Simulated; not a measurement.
**What other settings do to the phonons of SiPb (model cell, started as wurtzite)**

Wanted: the effect of changed and faulty phonon settings on SiPb (model cell, started as wurtzite).

Calculated with an electronic-structure code; DFT r2SCAN, scalar-relativistic, plane waves, PAW.

Most raw output is cut from this account.

The structure was built from a prototype and need not be the compound's stable phase.

**1. The structure**

Symmetry: P6_3mc, No. 186, hexagonal system. The conventional cell has a = 4.375 Å, b = 4.375 Å, c = 7.204 Å, α = 90.00°, β = 90.00°, γ = 120.00°. Nearest to Pb lie 4 Si at 2.68 to 2.70 Å. Nearest to Si lie 4 Pb at 2.68 to 2.70 Å. Farther neighbours are not listed.

**2. Linear response at the zone centre**

The cell comes from relaxations at this level that are not shown. The zone centre is the only wavevector solved here; it holds the modes that light can see, as far as symmetry allows. No field response is asked, since the mesh shows no gap.

File input.yaml:

```yaml
crystal:
  lattice:
    - [4.3746298536, 3.019e-06, 0.0]
    - [-2.1873175414, 3.7885390759, 0.0]
    - [0.0, 0.0, 7.203755799]
  atoms:
    - { symbol: Pb, position: [0.3333333333, 0.6666666667, 0.000236559] }
    - { symbol: Pb, position: [0.6666666667, 0.3333333333, 0.500236559] }
    - { symbol: Si, position: [0.3333333333, 0.6666666667, 0.374763441] }
    - { symbol: Si, position: [0.6666666667, 0.3333333333, 0.874763441] }
kpoints:
  mp_grid: { grid: [12, 12, 6] }
hamiltonian:
  xc: r2scan
scf:
  occupations: { method: methfessel_paxton, width: 0.2 }
output:
  eigenvalues: true
phonons:
  method: dfpt
```

On the command line:

```
$ dft run input.yaml --threads 4 --pin off --max-ram 7168MiB --backend cpu --events-out ev --progress --plain --runs-dir out
```

The job ended after 7.1 min (4 threads of Arm Neoverse V1, shared host; peak memory 4.1 GiB; 28 min of CPU time).

Numbers from this step:

- volume per atom: 29.85 Å³
- gap on the k-mesh: 0 eV
- sum-rule residual before enforcement: 8.64e-5 eV/Å²
- point group: 6mm
- highest optical mode at the zone centre (no LO-TO term): 314.8 cm⁻¹
- lowest optical zone-centre mode: 32.92 cm⁻¹

Patterns of degenerate modes are one choice out of their space. The modes at Γ (shares of kinetic energy by element, %):

| mode | frequency (cm⁻¹) | symmetry | Pb % | Si % |
| --- | --- | --- | --- | --- |
| 1 | 0.0 | acoustic | 88 | 12 |
| 2 | 0.0 | acoustic | 88 | 12 |
| 3 | 0.0 | acoustic | 88 | 12 |
| 4 | 32.9 | E2 | 90 | 10 |
| 5 | 32.9 | E2 | 90 | 10 |
| 6 | 114.8 | B1 | 100 | 0 |
| 7 | 291.3 | E2 | 10 | 90 |
| 8 | 291.3 | E2 | 10 | 90 |
| 9 | 300.2 | A1 | 12 | 88 |
| 10 | 300.9 | E1 | 12 | 88 |
| 11 | 300.9 | E1 | 12 | 88 |
| 12 | 314.8 | B1 | 0 | 100 |

Displacements in mode 5 (32.9 cm⁻¹), the largest set to 1:
```
Pb1  0.31  1.00  0.00
Pb2 -0.31 -1.00  0.00
Si3 -0.29 -0.93  0.00
Si4  0.29  0.93  0.00
```

Displacements in mode 11 (300.9 cm⁻¹), the largest set to 1:
```
Pb1 -0.14  0.00  0.00
Pb2 -0.14  0.00  0.00
Si3  1.00  0.00  0.00
Si4  1.00  0.00  0.00
```

Before it was imposed, the acoustic sum rule was missed by 8.6e-5 eV/Å². Small misses are needed for a sound result but don't prove that mesh and cutoff are converged. The lowest optical mode is real, 32.9 cm⁻¹.

**3. Test: Raman on, field off**

The change under test: Raman on, field off. Against the base run the input also has a cap on SCF iterations.

Edit input.yaml of step 2 so:

```diff
@@ -16,2 +16,3 @@
   occupations: { method: methfessel_paxton, width: 0.2 }
+  max_iter: 80
 output:
@@ -20 +21,3 @@
   method: dfpt
+  raman: true
+  dielectric: false
```

Run time: 0.02 s. Hardware: 4 threads; peak memory 0.031 GiB.

The input was rejected at the start.

The program's message: “Error: invalid value for `phonons.raman`: set without dielectric: true under method: dfpt — Raman tensors are formed of the response to a field; remove raman, or set dielectric: true”

The fault put into the input: Raman tensors without the field response.

**4. Test: response accuracy high**

The change under test: response accuracy high. The key sets when the response loops end. Against the base run the input also has a 2×2×2 q mesh.

input.yaml, the sections that differ from step 3:

```yaml
scf:
  occupations: { method: methfessel_paxton, width: 0.2 }
phonons:
  method: dfpt
  qmesh: [2, 2, 2]
  temperatures: { t_max: 1000, t_step: 50 }
  qpath:
    path:
      - [[0.0, 0.0, 0.0], [0.5, 0.0, 0.0], [0.33333333, 0.33333333, 0.0], [0.0, 0.0, 0.0], [0.0, 0.0, 0.5], [0.5, 0.0, 0.5], [0.33333333, 0.33333333, 0.5], [0.0, 0.0, 0.5]]
      - [[0.5, 0.0, 0.5], [0.5, 0.0, 0.0]]
      - [[0.33333333, 0.33333333, 0.5], [0.33333333, 0.33333333, 0.0]]
    npoints: 10
  response_accuracy: high
# crystal, kpoints, hamiltonian, output: as in step 3
```

Elapsed: 21 min, on 4 threads; peak memory 4.8 GiB.

The run was cut off at the time limit after its SCF cycle had converged; no result of it is taken.

**5. Test: a typed displacement of 0.002 Å**

The change under test: a typed displacement of 0.002 Å. A short step drowns in force noise and a long one picks up anharmonic terms. Against the base run the input also has finite displacements, to which this key belongs, in place of linear response, in the unit cell.

input.yaml, the sections that differ from step 4:

```yaml
phonons:
  method: fd
  supercell: [1, 1, 1]
  amplitude: 0.002
# crystal, kpoints, hamiltonian, scf, output: as in step 4
```

It took 2.3 min on 4 threads; peak memory 1.3 GiB.

This step gave:

```
sum-rule residual before enforcement : 1.85e-4 eV/Å²
```

Patterns of degenerate modes are one choice out of their space. Modes at Γ, with each element's share of the kinetic energy:

(Unchanged from step 2.)

With finite displacements and a typed displacement of 0.002 Å in place of linear response, the modes at Γ move by less than 0.1 cm⁻¹.

**6. What came out**

```
highest optical mode at the zone centre (no LO-TO term), base                            : 315 cm⁻¹
lowest optical zone-centre mode, base                                                    : 32.9 cm⁻¹
highest optical mode at the zone centre (no LO-TO term), a typed displacement of 0.002 Å : 315 cm⁻¹
lowest optical zone-centre mode, a typed displacement of 0.002 Å                         : 32.9 cm⁻¹
```

In words: With Raman on, field off the run was refused at the start: Raman tensors without the field response. With response accuracy high the run was stopped at its time limit after 1272 s, which says nothing on the setting. With finite displacements and a typed displacement of 0.002 Å in place of linear response, the modes at Γ move by less than 0.1 cm⁻¹. With no gap, or one that is small against the smearing, the frequencies hang on the k mesh and the smearing, most of all near Kohn anomalies. Spin-orbit coupling is left out, which can matter for the heavy elements here. The starting cell was built on a prototype and not taken from a measurement, so the phase need not exist. These are harmonic frequencies at zero temperature: anharmonic shifts, linewidths and thermal expansion are left out.

[Logs are printed without paths, hosts, clocks, repeated set-up lines and the standing remarks that a program may print on its own settings, such as how far it seeks lower states.]

[Hosts, paths, dates, database ids (printed as entryN), source tags and the programs' standing remarks are cut or masked in the printed files.]
